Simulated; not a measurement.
## Generalised stacking fault on (110) of a LiCl-LiBr solid solution (56 atoms) in motion

How do the atoms of generalised stacking fault on (110) of a LiCl-LiBr solid solution (56 atoms) move, and what local order do they keep?

Method: Kohn-Sham DFT, LDA, PAW (set soft_2), plane waves.

### Step 1. The structure

The cell holds 56 atoms: 28 Li, 10 Br and 18 Cl. Cell: a = 7.448 Å, b = 5.266 Å, c = 26.415 Å, α = 90.0°, β = 83.9°, γ = 90.0°. It derives from LiCl and LiBr. Rock-salt LiCl lattice (a = 5.2663 Å, the value set for the mixture), cell with z along [110], 2 x 1 x 7 periods; the third cell vector is tilted by 0.750 of 1/2[1-10] and lengthened by 0.2 Å, so the cell holds one fault; displaced by a Gaussian of 0.01 Å; 10 of 28 Cl sites given to Br at random (lattice constant by Vegard's rule between LiCl and LiBr).

Before any run, some limits are plain. The cell is under 6 Å thick along one periodic direction, so every atom has periodic images of itself close by, which move with it and show among its neighbours and in g(r). The host structure and its lattice constant were typed by rule, without a check against the phase diagram.

### Step 2. Single point at the start

The forces at the start show how far the geometry lies from a minimum of this functional.

input.yaml

```yaml
crystal:
  lattice:
    - [7.44767, 0.0, 0.0]
    - [0.0, 5.2663, 0.0]
    - [2.79288, 0.0, 26.26686]
  atoms:
    - { symbol: Li, position: [0.62979, 0.00218, 0.992] }
    - { symbol: Br, position: [0.72329, 0.0014, 0.07085] }
    - { symbol: Li, position: [0.94731, 0.99891, 0.14148] }
    - { symbol: Cl, position: [0.66925, 0.00223, 0.21221] }
    - { symbol: Li, position: [0.89476, 0.00101, 0.28303] }
    - { symbol: Cl, position: [0.61642, 0.00063, 0.35393] }
    - { symbol: Li, position: [0.83919, 0.00064, 0.42515] }
    - { symbol: Cl, position: [0.56388, 0.00185, 0.49638] }
    - { symbol: Li, position: [0.78948, 0.00041, 0.56668] }
    - { symbol: Cl, position: [0.51201, 0.00094, 0.63754] }
    - { symbol: Li, position: [0.73567, 0.00077, 0.70841] }
    - { symbol: Cl, position: [0.45786, 0.99799, 0.77951] }
    - { symbol: Li, position: [0.68054, 0.9998, 0.85007] }
    - { symbol: Cl, position: [0.4047, 0.00101, 0.92026] }
    - { symbol: Li, position: [0.12955, 0.00418, 0.99257] }
    - { symbol: Br, position: [0.2244, 0.00428, 0.07067] }
    - { symbol: Li, position: [0.44594, 0.00107, 0.14098] }
    - { symbol: Cl, position: [0.16863, 0.00244, 0.2126] }
    - { symbol: Li, position: [0.39299, 0.00086, 0.28323] }
    - { symbol: Br, position: [0.11631, 0.99656, 0.35332] }
    - { symbol: Li, position: [0.33935, 0.00205, 0.42486] }
    - { symbol: Cl, position: [0.06569, 0.99816, 0.49573] }
    - { symbol: Li, position: [0.28786, 0.00032, 0.5666] }
    - { symbol: Cl, position: [0.01302, 0.00087, 0.63782] }
    - { symbol: Li, position: [0.2356, 0.99943, 0.70851] }
    - { symbol: Cl, position: [0.95792, 0.99911, 0.77891] }
    - { symbol: Li, position: [0.17707, 0.99848, 0.84995] }
    - { symbol: Cl, position: [0.90424, 0.99613, 0.92143] }
    - { symbol: Li, position: [0.22641, 0.5052, 0.07052] }
    - { symbol: Cl, position: [0.94995, 0.4995, 0.14101] }
    - { symbol: Li, position: [0.17085, 0.5011, 0.2122] }
    - { symbol: Cl, position: [0.89383, 0.50118, 0.28328] }
    - { symbol: Li, position: [0.11601, 0.49792, 0.35374] }
    - { symbol: Br, position: [0.83795, 0.49807, 0.42484] }
    - { symbol: Li, position: [0.06608, 0.49838, 0.49532] }
    - { symbol: Cl, position: [0.78721, 0.49676, 0.56652] }
    - { symbol: Li, position: [0.01412, 0.49957, 0.63784] }
    - { symbol: Cl, position: [0.73301, 0.50368, 0.70815] }
    - { symbol: Li, position: [0.95785, 0.50033, 0.77933] }
    - { symbol: Cl, position: [0.682, 0.49983, 0.85063] }
    - { symbol: Li, position: [0.90294, 0.50126, 0.92124] }
    - { symbol: Cl, position: [0.62968, 0.50093, 0.99157] }
    - { symbol: Li, position: [0.72459, 0.50282, 0.07082] }
    - { symbol: Br, position: [0.446, 0.50002, 0.14193] }
    - { symbol: Li, position: [0.67046, 0.49862, 0.21185] }
    - { symbol: Br, position: [0.39414, 0.50284, 0.28276] }
    - { symbol: Li, position: [0.61838, 0.49897, 0.3542] }
    - { symbol: Br, position: [0.33882, 0.50279, 0.42484] }
    - { symbol: Li, position: [0.56467, 0.49823, 0.49621] }
    - { symbol: Cl, position: [0.28608, 0.49874, 0.56729] }
    - { symbol: Li, position: [0.51086, 0.49871, 0.6377] }
    - { symbol: Br, position: [0.23414, 0.49958, 0.70849] }
    - { symbol: Li, position: [0.45755, 0.50001, 0.77954] }
    - { symbol: Br, position: [0.17897, 0.50152, 0.85002] }
    - { symbol: Li, position: [0.40358, 0.49745, 0.92088] }
    - { symbol: Br, position: [0.12703, 0.50399, 0.99235] }
kpoints:
  mp_grid: { grid: [1, 2, 1] }
hamiltonian:
  xc: lda
scf:
  occupations: { method: fermi_dirac, width: 0.05 }
output:
  forces: true
```

On the command line:

```
dft run input.yaml --threads 4 --pin off --max-ram 8192MiB --backend cpu --events-out ev --progress --plain --runs-dir out
```

Numbers of over 12 decimals in the logs are rounded to 6 here.

Log:

```text
Engine: dft, x86_64-unknown-linux-gnu
Pseudopotentials: kind: paw
Pseudopotential: Li, paw, valence charge 3, recommended cutoff 420 eV (normal), Li.paw
Pseudopotential: Br, paw, valence charge 7, recommended cutoff 420 eV (normal), Br.paw
Pseudopotential: Cl, paw, valence charge 7, recommended cutoff 420 eV (normal), Cl.paw
[... 3 lines on functional and potentials left out ...]
Crystal: 56 atoms, lattice volume = 1030.230 Å³
Basis set: ecut = 420 eV, 20203 PW (Γ)
Bands: 196, of which v1, the nominal top of the filled ones, is band 140 counted from 1 (139 counted from 0)
Symmetry: 1 space group operations
Space group: P1 (ITA 1), of the structure as read, at distance tolerance 1.0e-4 Å
k-points: 2
[... 9 lines on functional and potentials left out ...]
Initial density: superposition of atomic densities (neutral atoms: chi_scale 0, normalization atom), corrected by the library's trained network
Initial wavefunctions: pseudopotential atomic-orbital guess
Functional: x = slater, c = lda
SCF iter   1: F=—  HF=-51472.102676 eV  |F-HF|=—  |Δ(HF+E_count)|=         —  Δρ=5.99e-3  dr2=2.09e-1  ethr=1.77e-3  ⟨swp⟩=10.0  Hψ=2180  notcnv=0  defer=64
preconditioner: auto → Resta (q_TF=auto, 2.196 Å⁻¹)  ε∞=3.1  [insulator: Δε(μ)=5.084 eV  Ē_g=12.070 eV  σ=0.050 eV  W_gap=1.00  n_scr=186 (ndim 8)  ℏωp=17.3 eV  f_vac=0.000  D(μ)=0.00/eV (n_scr^D=0)  ε∞_Penn≈3.1]
SCF iter   2: F=—  HF=-51471.957479 eV  |F-HF|=—  |Δ(HF+E_count)|=   1.45e-1  Δρ=2.99e-3  dr2=5.33e-2  ethr=7.48e-5  ⟨swp⟩=2.0  Hψ=692  notcnv=0  defer=88
SCF iter   3: F=—  HF=-51471.926759 eV  |F-HF|=—  |Δ(HF+E_count)|=   3.07e-2  Δρ=4.55e-4  dr2=2.02e-3  ethr=1.90e-5  ⟨swp⟩=2.5  Hψ=572  notcnv=0  defer=23
automatic band count: iteration 3 solves 162 bands in place of 196: the levels show a gap, and the empty bands left out lie too high to hold charge; the band table lists the bands solved (type scf.n_extra_bands for more)
SCF iter   4: F=—  HF=-51471.926684 eV  |F-HF|=—  |Δ(HF+E_count)|=   7.43e-5  Δρ=9.15e-5  dr2=1.32e-4  ethr=7.22e-7  ⟨swp⟩=2.0  Hψ=488  notcnv=0  defer=23
SCF iter   5: F=—  HF=-51471.926654 eV  |F-HF|=—  |Δ(HF+E_count)|=   3.07e-5  Δρ=2.20e-5  dr2=5.77e-6  ethr=4.72e-8  ⟨swp⟩=2.0  Hψ=462  notcnv=0  defer=23
SCF iter   6: F=—  HF=-51471.926211 eV  |F-HF|=—  |Δ(HF+E_count)|=   4.43e-4  Δρ=5.41e-6  dr2=3.81e-7  ethr=2.06e-9  ⟨swp⟩=2.0  Hψ=525  notcnv=0  defer=29
SCF iter   7: F=-51471.926211 eV  HF=-51471.926211 eV  |F-HF|=4.95e-9  |Δ(HF+E_count)|=   2.56e-8  Δρ=1.00e-6  dr2=1.50e-8  ethr=3.57e-11  ⟨swp⟩=4.5  Hψ=1102  notcnv=0
SCF 1 converged in 7 iterations: F = -51471.926211 eV  dr2 = 1.50e-8
  greatest PAW one-centre occupation: 1.000 electrons in one spin orbital (limit 2), on the Li atom at site 28 (counted from 0), in its partial waves of l = 0
SCF converged after 7 iterations
Free energy (F): -51471.926211 eV
Harris-Foulkes:  -51471.926211 eV  (|F-HF|=4.95e-9)
Internal energy: -51471.926211 eV  (E = F + TS)
E sigma→0 (E₀):  -51471.926211 eV
Fermi energy:    4.414326 eV
--- Per-component energies (eV) ---
  E_band       = -2894.937315
  E_kinetic    = 4868.737340
  E_local      = -9194.455875  (includes V_loc(G=0)·N_el)
  E_nonlocal   = 338.875844
  E_hartree    = 2573.806294
  E_xc         = -4833.672876
  E_vxc        = -3644.487148  (∫ρ·V_xc dr)
  E_paw        = -33380.022248  (= ΣΔE_a)
  E_vpaw       = -411.218672  (= ΣTr[D̂ρ^β])
  E_aug_tail   = 0.002218  (compensation charges beyond the density's cutoff)
  E_ewald      = -11850.690872
  E_core_change = 5.493964  (= ΣΔE_core)
  E_smearing   = -0.000000  (= −TS)
  E_closure    = 0.000000  (closes the sum)
  Σ components = -51471.926211   (vs F -51471.926211, Δ=0.00e0)
--- Forces (eV/Å), atoms counted from 1 ---
  atom   1  Li    -0.26425707    -0.00224558    -0.93254909
  atom   2  Br     0.46704209    -0.01087082     0.73215577
  atom   3  Li     0.01339755     0.00857101     0.16250795
  atom   4  Cl     0.07482122    -0.00894600     0.01520988
  atom   5  Li    -0.13433566    -0.00071636    -0.13149465
  atom   6  Cl     0.02199222     0.01265558     0.00538876
  atom   7  Li    -0.11363460    -0.01571097     0.10274632
  atom   8  Cl    -0.00356862    -0.01542324     0.01903794
  atom   9  Li    -0.01444800     0.00330946     0.01321981
  atom  10  Cl     0.02194130    -0.00837205    -0.01315799
  atom  11  Li    -0.01132127    -0.00788393    -0.01167934
  atom  12  Cl     0.05044402     0.02245155     0.00247984
  atom  13  Li    -0.00961437    -0.00220502     0.00635534
  atom  14  Cl     0.05027014     0.01587117     0.10537828
[...]
atom  55  Li     0.21901423     0.00594364     0.05717473
  atom  56  Br    -0.45782559    -0.02041243    -0.79852943
  max |Σ_I F_I| component: 1.59e-4 eV/Å
```

Wall time 6.8 s (4 threads of Intel Xeon Platinum 8488C (Sapphire Rapids), shared host); peak memory 2.3 GiB; 25 s of CPU time.

Reading the cycles: dr2 is the Hartree energy of the density residual (eV), the measure of convergence; HF is the Harris–Foulkes estimate of the energy, which meets the free energy F at convergence.

The run gave:

- free energy: -51471.9262 eV
- free energy per atom: -919.1415 eV/atom
- SCF cycles: 7
- r.m.s. force component: 0.1939 eV/Å
- longest force: 1.019 eV/Å
- Fermi energy: 4.414 eV

The r.m.s. force component of 0.19 eV/Å sets the starting point.

Neighbours are counted within 3.06 Å (Li-Cl), 3.02 Å (Li-Br).

Length of the force by element and coordination:

```csv
element,coordination,atoms,mean length of the force (eV/Å),spread,least,most
Br,all,10,0.32,0.395,0.0186,0.974
Br,5,3,0.921,0.0432,0.869,0.974
Br,6,7,0.0623,0.0286,0.0186,0.114
Cl,all,18,0.0776,0.106,0.0248,0.503
Cl,5,1,0.503,0,0.503,0.503
Cl,6,17,0.0526,0.0251,0.0248,0.118
Li,all,28,0.242,0.252,0.0117,1.02
Li,5,4,0.76,0.298,0.267,1.02
Li,6,24,0.156,0.0857,0.0117,0.250
```

### Step 3. Dynamics started at 600 K

A Nosé–Hoover thermostat steers the temperature while disturbing the dynamics little. The time step is 1.0 fs.

Edit input.yaml of step 2 so:

```diff
@@ -15 +15,8 @@
   forces: true
+md:
+  timestep: 1.0
+  n_steps: 86
+  ensemble: nvt_nose_hoover
+  temperature: 600
+  initial_velocities: maxwell_boltzmann
+  seed: 5597
```

Log:

```text
Warning: md: disabling space-group detection — thermal motion breaks the input geometry's symmetry, so no spatial operation reduces the k-mesh or symmetrises the density; time reversal is kept, so that k and −k are solved as one point where they differ and the mesh holds both, and exact exchange and, on two spinor components, a DFT+U term hold to it where the run has them: [...]
[...]
Crystal: 56 atoms, lattice volume = 1030.230 Å³
Basis set: ecut = 420 eV, 20203 PW (Γ)
Bands: 196, of which v1, the nominal top of the filled ones, is band 140 counted from 1 (139 counted from 0)
Symmetry: 1 space group operations
k-points: 2
[...]
SCF iter   1: F=—  HF=-51472.102676 eV  |F-HF|=—  |Δ(HF+E_count)|=         —  Δρ=5.99e-3  dr2=2.09e-1  ethr=1.77e-3  ⟨swp⟩=10.0  Hψ=2180  notcnv=0  defer=64
[...]
SCF iter   7: F=-51471.926211 eV  HF=-51471.926211 eV  |F-HF|=4.72e-9  |Δ(HF+E_count)|=   2.23e-8  Δρ=1.01e-6  dr2=1.50e-8  ethr=2.00e-11  ⟨swp⟩=5.0  Hψ=1335  notcnv=0
SCF 1 converged in 7 iterations: F = -51471.926211 eV  dr2 = 1.50e-8
[...]
md step     0: t =     0.00 fs  T =   600.0 K  F+E_penalty+E_count = -51471.92621088 eV  E_kin = 4.265580 eV  conserved = -51467.66063092 eV  (7 SCF iters)
[... from here on, the SCF cycles and remarks between the steps are left out ...]
md step     1: t =     1.00 fs  T =   602.1 K  F+E_penalty+E_count = -51471.94093353 eV  E_kin = 4.280289 eV  conserved = -51467.66064375 eV  (6 SCF iters)
md step     2: t =     2.00 fs  T =   603.5 K  F+E_penalty+E_count = -51471.95117751 eV  E_kin = 4.290514 eV  conserved = -51467.66065968 eV  (6 SCF iters)
md step     3: t =     3.00 fs  T =   604.3 K  F+E_penalty+E_count = -51471.95665949 eV  E_kin = 4.295969 eV  conserved = -51467.66067876 eV  (6 SCF iters)
md step     4: t =     4.00 fs  T =   604.3 K  F+E_penalty+E_count = -51471.95705855 eV  E_kin = 4.296332 eV  conserved = -51467.66070036 eV  (6 SCF iters)
md step     5: t =     5.00 fs  T =   603.6 K  F+E_penalty+E_count = -51471.95202842 eV  E_kin = 4.291261 eV  conserved = -51467.66072168 eV  (2 SCF iters)
md step     6: t =     6.00 fs  T =   602.1 K  F+E_penalty+E_count = -51471.94121146 eV  E_kin = 4.280397 eV  conserved = -51467.66074297 eV  (3 SCF iters)
md step     7: t =     7.00 fs  T =   599.7 K  F+E_penalty+E_count = -51471.92425374 eV  E_kin = 4.263389 eV  conserved = -51467.66076544 eV  (2 SCF iters)
md step     8: t =     8.00 fs  T =   596.4 K  F+E_penalty+E_count = -51471.90082048 eV  E_kin = 4.239907 eV  conserved = -51467.66078692 eV  (3 SCF iters)
md step     9: t =     9.00 fs  T =   592.1 K  F+E_penalty+E_count = -51471.87061166 eV  E_kin = 4.209658 eV  conserved = -51467.66080515 eV  (2 SCF iters)
md step    10: t =    10.00 fs  T =   586.9 K  F+E_penalty+E_count = -51471.83337699 eV  E_kin = 4.172399 eV  conserved = -51467.66081916 eV  (6 SCF iters)
md step    11: t =    11.00 fs  T =   580.6 K  F+E_penalty+E_count = -51471.78893054 eV  E_kin = 4.127952 eV  conserved = -51467.66082753 eV  (2 SCF iters)
md step    12: t =    12.00 fs  T =   573.4 K  F+E_penalty+E_count = -51471.73716426 eV  E_kin = 4.076217 eV  conserved = -51467.66083066 eV  (3 SCF iters)
md step    13: t =    13.00 fs  T =   565.1 K  F+E_penalty+E_count = -51471.67806044 eV  E_kin = 4.017184 eV  conserved = -51467.66082993 eV  (2 SCF iters)
md step    14: t =    14.00 fs  T =   555.7 K  F+E_penalty+E_count = -51471.61170284 eV  E_kin = 3.950950 eV  conserved = -51467.66082286 eV  (3 SCF iters)
md step    15: t =    15.00 fs  T =   545.4 K  F+E_penalty+E_count = -51471.53828615 eV  E_kin = 3.877720 eV  conserved = -51467.66080731 eV  (2 SCF iters)
md step    16: t =    16.00 fs  T =   534.2 K  F+E_penalty+E_count = -51471.45812361 eV  E_kin = 3.797821 eV  conserved = -51467.66078271 eV  (2 SCF iters)
md step    17: t =    17.00 fs  T =   522.1 K  F+E_penalty+E_count = -51471.37165244 eV  E_kin = 3.711698 eV  conserved = -51467.66075057 eV  (3 SCF iters)
md step    18: t =    18.00 fs  T =   509.2 K  F+E_penalty+E_count = -51471.27943688 eV  E_kin = 3.619925 eV  conserved = -51467.66071281 eV  (2 SCF iters)
md step    19: t =    19.00 fs  T =   495.6 K  F+E_penalty+E_count = -51471.18216816 eV  E_kin = 3.523203 eV  conserved = -51467.66066927 eV  (2 SCF iters)
md step    20: t =    20.00 fs  T =   481.4 K  F+E_penalty+E_count = -51471.08066121 eV  E_kin = 3.422360 eV  conserved = -51467.66061701 eV  (6 SCF iters)
md step    21: t =    21.00 fs  T =   466.8 K  F+E_penalty+E_count = -51470.97584722 eV  E_kin = 3.318334 eV  conserved = -51467.66055586 eV  (3 SCF iters)
md step    22: t =    22.00 fs  T =   451.8 K  F+E_penalty+E_count = -51470.86876260 eV  E_kin = 3.212168 eV  conserved = -51467.66048895 eV  (3 SCF iters)
md step    23: t =    23.00 fs  T =   436.8 K  F+E_penalty+E_count = -51470.76053288 eV  E_kin = 3.104992 eV  conserved = -51467.66041704 eV  (2 SCF iters)
[...]
md step    79: t =    79.00 fs  T =   329.9 K  F+E_penalty+E_count = -51469.62909705 eV  E_kin = 2.345348 eV  conserved = -51467.66001357 eV  (3 SCF iters)
md step    80: t =    80.00 fs  T =   333.1 K  F+E_penalty+E_count = -51469.64056178 eV  E_kin = 2.368024 eV  conserved = -51467.66002677 eV  (6 SCF iters)
md step    81: t =    81.00 fs  T =   336.9 K  F+E_penalty+E_count = -51469.65598057 eV  E_kin = 2.394797 eV  conserved = -51467.66004238 eV  (2 SCF iters)
md step    82: t =    82.00 fs  T =   341.2 K  F+E_penalty+E_count = -51469.67504858 eV  E_kin = 2.425368 eV  conserved = -51467.66006021 eV  (3 SCF iters)
md step    83: t =    83.00 fs  T =   345.9 K  F+E_penalty+E_count = -51469.69742311 eV  E_kin = 2.459396 eV  conserved = -51467.66008053 eV  (2 SCF iters)
md step    84: t =    84.00 fs  T =   351.2 K  F+E_penalty+E_count = -51469.72273474 eV  E_kin = 2.496515 eV  conserved = -51467.66010138 eV  (3 SCF iters)
md step    85: t =    85.00 fs  T =   356.8 K  F+E_penalty+E_count = -51469.75059669 eV  E_kin = 2.536337 eV  conserved = -51467.66012125 eV  (2 SCF iters)
md step    86: t =    86.00 fs  T =   362.7 K  F+E_penalty+E_count = -51469.78061258 eV  E_kin = 2.578462 eV  conserved = -51467.66014095 eV  (6 SCF iters)
SCF converged after 6 iterations
Free energy (F): -51469.780613 eV
[...]
Internal energy: -51469.780613 eV  (E = F + TS)
E sigma→0 (E₀):  -51469.780613 eV
Fermi energy:    4.343343 eV
[...]
--- Forces (eV/Å), atoms counted from 1 ---
  atom   1  Li    -0.29474493    -0.03781514    -0.29900206
  atom   2  Br     0.15868974     0.01608655     0.29052984
  atom   3  Li     0.24116109     0.09632424     0.51270968
  atom   4  Cl    -0.28881215     0.29221441    -0.12784368
  atom   5  Li     0.17275399    -0.16664049    -0.32744806
  atom   6  Cl     0.04858209    -0.20209868     0.03802979
  atom   7  Li    -0.10599258     0.03249581     0.25855304
  atom   8  Cl    -0.61894534    -0.04656034    -0.50445581
  atom   9  Li    -0.13594019     0.01578314     0.10824217
  atom  10  Cl    -0.45393081     0.40672769     0.12865731
  atom  11  Li    -0.05158747    -0.05041387    -0.18553775
  atom  12  Cl    -0.36461041    -0.55514907     0.59478079
  atom  13  Li    -0.40949551    -0.00802978     0.05426876
  atom  14  Cl    -0.53141792     0.05455566     0.07106672
[...]
atom  55  Li     0.48509371    -0.07361390    -0.06077165
  atom  56  Br     0.28838300    -0.04920828     0.17937491
  max |Σ_I F_I| component: 1.36e-4 eV/Å
--- MD trajectory: 86 steps, t = 0.0 → 86.0 fs ---
  final state: T = 362.7 K   F+E_penalty+E_count = -51469.78061258 eV   E_kin = 2.578462 eV
  conserved energy: peak-to-peak 9.728e-4 eV (1.737e-5 eV/atom) over 86.0 fs
```

Wall time 5.6 min (4 threads); peak memory 2.5 GiB.

The program notes that it switched symmetry off.

Rows from the run:

```csv
time (fs),T (K),potential (meV/atom),conserved (meV/atom)
0.0,600,0.0,0.00
6.0,602,-0.3,0.00
11.0,581,2.5,0.00
17.0,522,9.9,0.00
23.0,437,20.8,0.00
29.0,353,31.6,0.01
34.0,308,37.5,0.01
40.0,297,39.3,0.01
46.0,318,37.1,0.00
52.0,344,34.5,0.00
57.0,355,33.8,0.00
63.0,349,35.6,0.00
69.0,332,38.9,0.01
75.0,323,41.1,0.01
80.0,333,40.8,0.01
86.0,363,38.3,0.01
```

Mean square displacement from the first frame to the last: Li 0.15 Å², Br 0.094 Å², Cl 0.12 Å².

Table of mean square displacement by time lag:

```csv
time lag (fs),Br (Å²),Cl (Å²),Li (Å²)
1.0,1.5e-5,2.5e-5,1.4e-4
2.0,6.0e-5,1.0e-4,5.4e-4
4.0,2.4e-4,4.0e-4,0.00215
6.0,5.4e-4,9.0e-4,0.00478
9.0,0.00121,0.00200,0.0105
11.0,0.00181,0.00296,0.0154
13.0,0.00252,0.00410,0.0212
15.0,0.00335,0.00541,0.0276
16.0,0.00381,0.00613,0.0310
18.0,0.00482,0.00768,0.0383
20.0,0.00594,0.00939,0.0460
23.0,0.00784,0.0122,0.0580
25.0,0.00925,0.0143,0.0663
27.0,0.0108,0.0165,0.0745
29.0,0.0124,0.0188,0.0827
30.0,0.0133,0.0200,0.0867
32.0,0.0151,0.0225,0.0945
34.0,0.0170,0.0251,0.102
37.0,0.0200,0.0292,0.112
39.0,0.0222,0.0320,0.119
41.0,0.0244,0.0349,0.124
43.0,0.0268,0.0379,0.129
```

Over the second half of 86 fs the temperature averages 337 K with swings of 14 K r.m.s. The conserved energy stays within 0.017 meV/atom, peak to peak. From first frame to last Li has the largest mean square displacement, 0.15 Å² at the end; the farthest move is 0.75 Å. The mean temperature of 337 K lies well off the 600 K of the input, so the thermostat hasn't yet brought the run to equilibrium. The run spans 0.09 ps, too short for its means to be equilibrium values.

[end of part 1 of 2]

[Logs are printed without paths, hosts, clocks, repeated set-up lines and the standing remarks that a program may print on its own settings, such as how far it seeks lower states.]

[Hosts, paths, dates, database ids (printed as entryN), source tags and the programs' standing remarks are cut or masked in the printed files.]
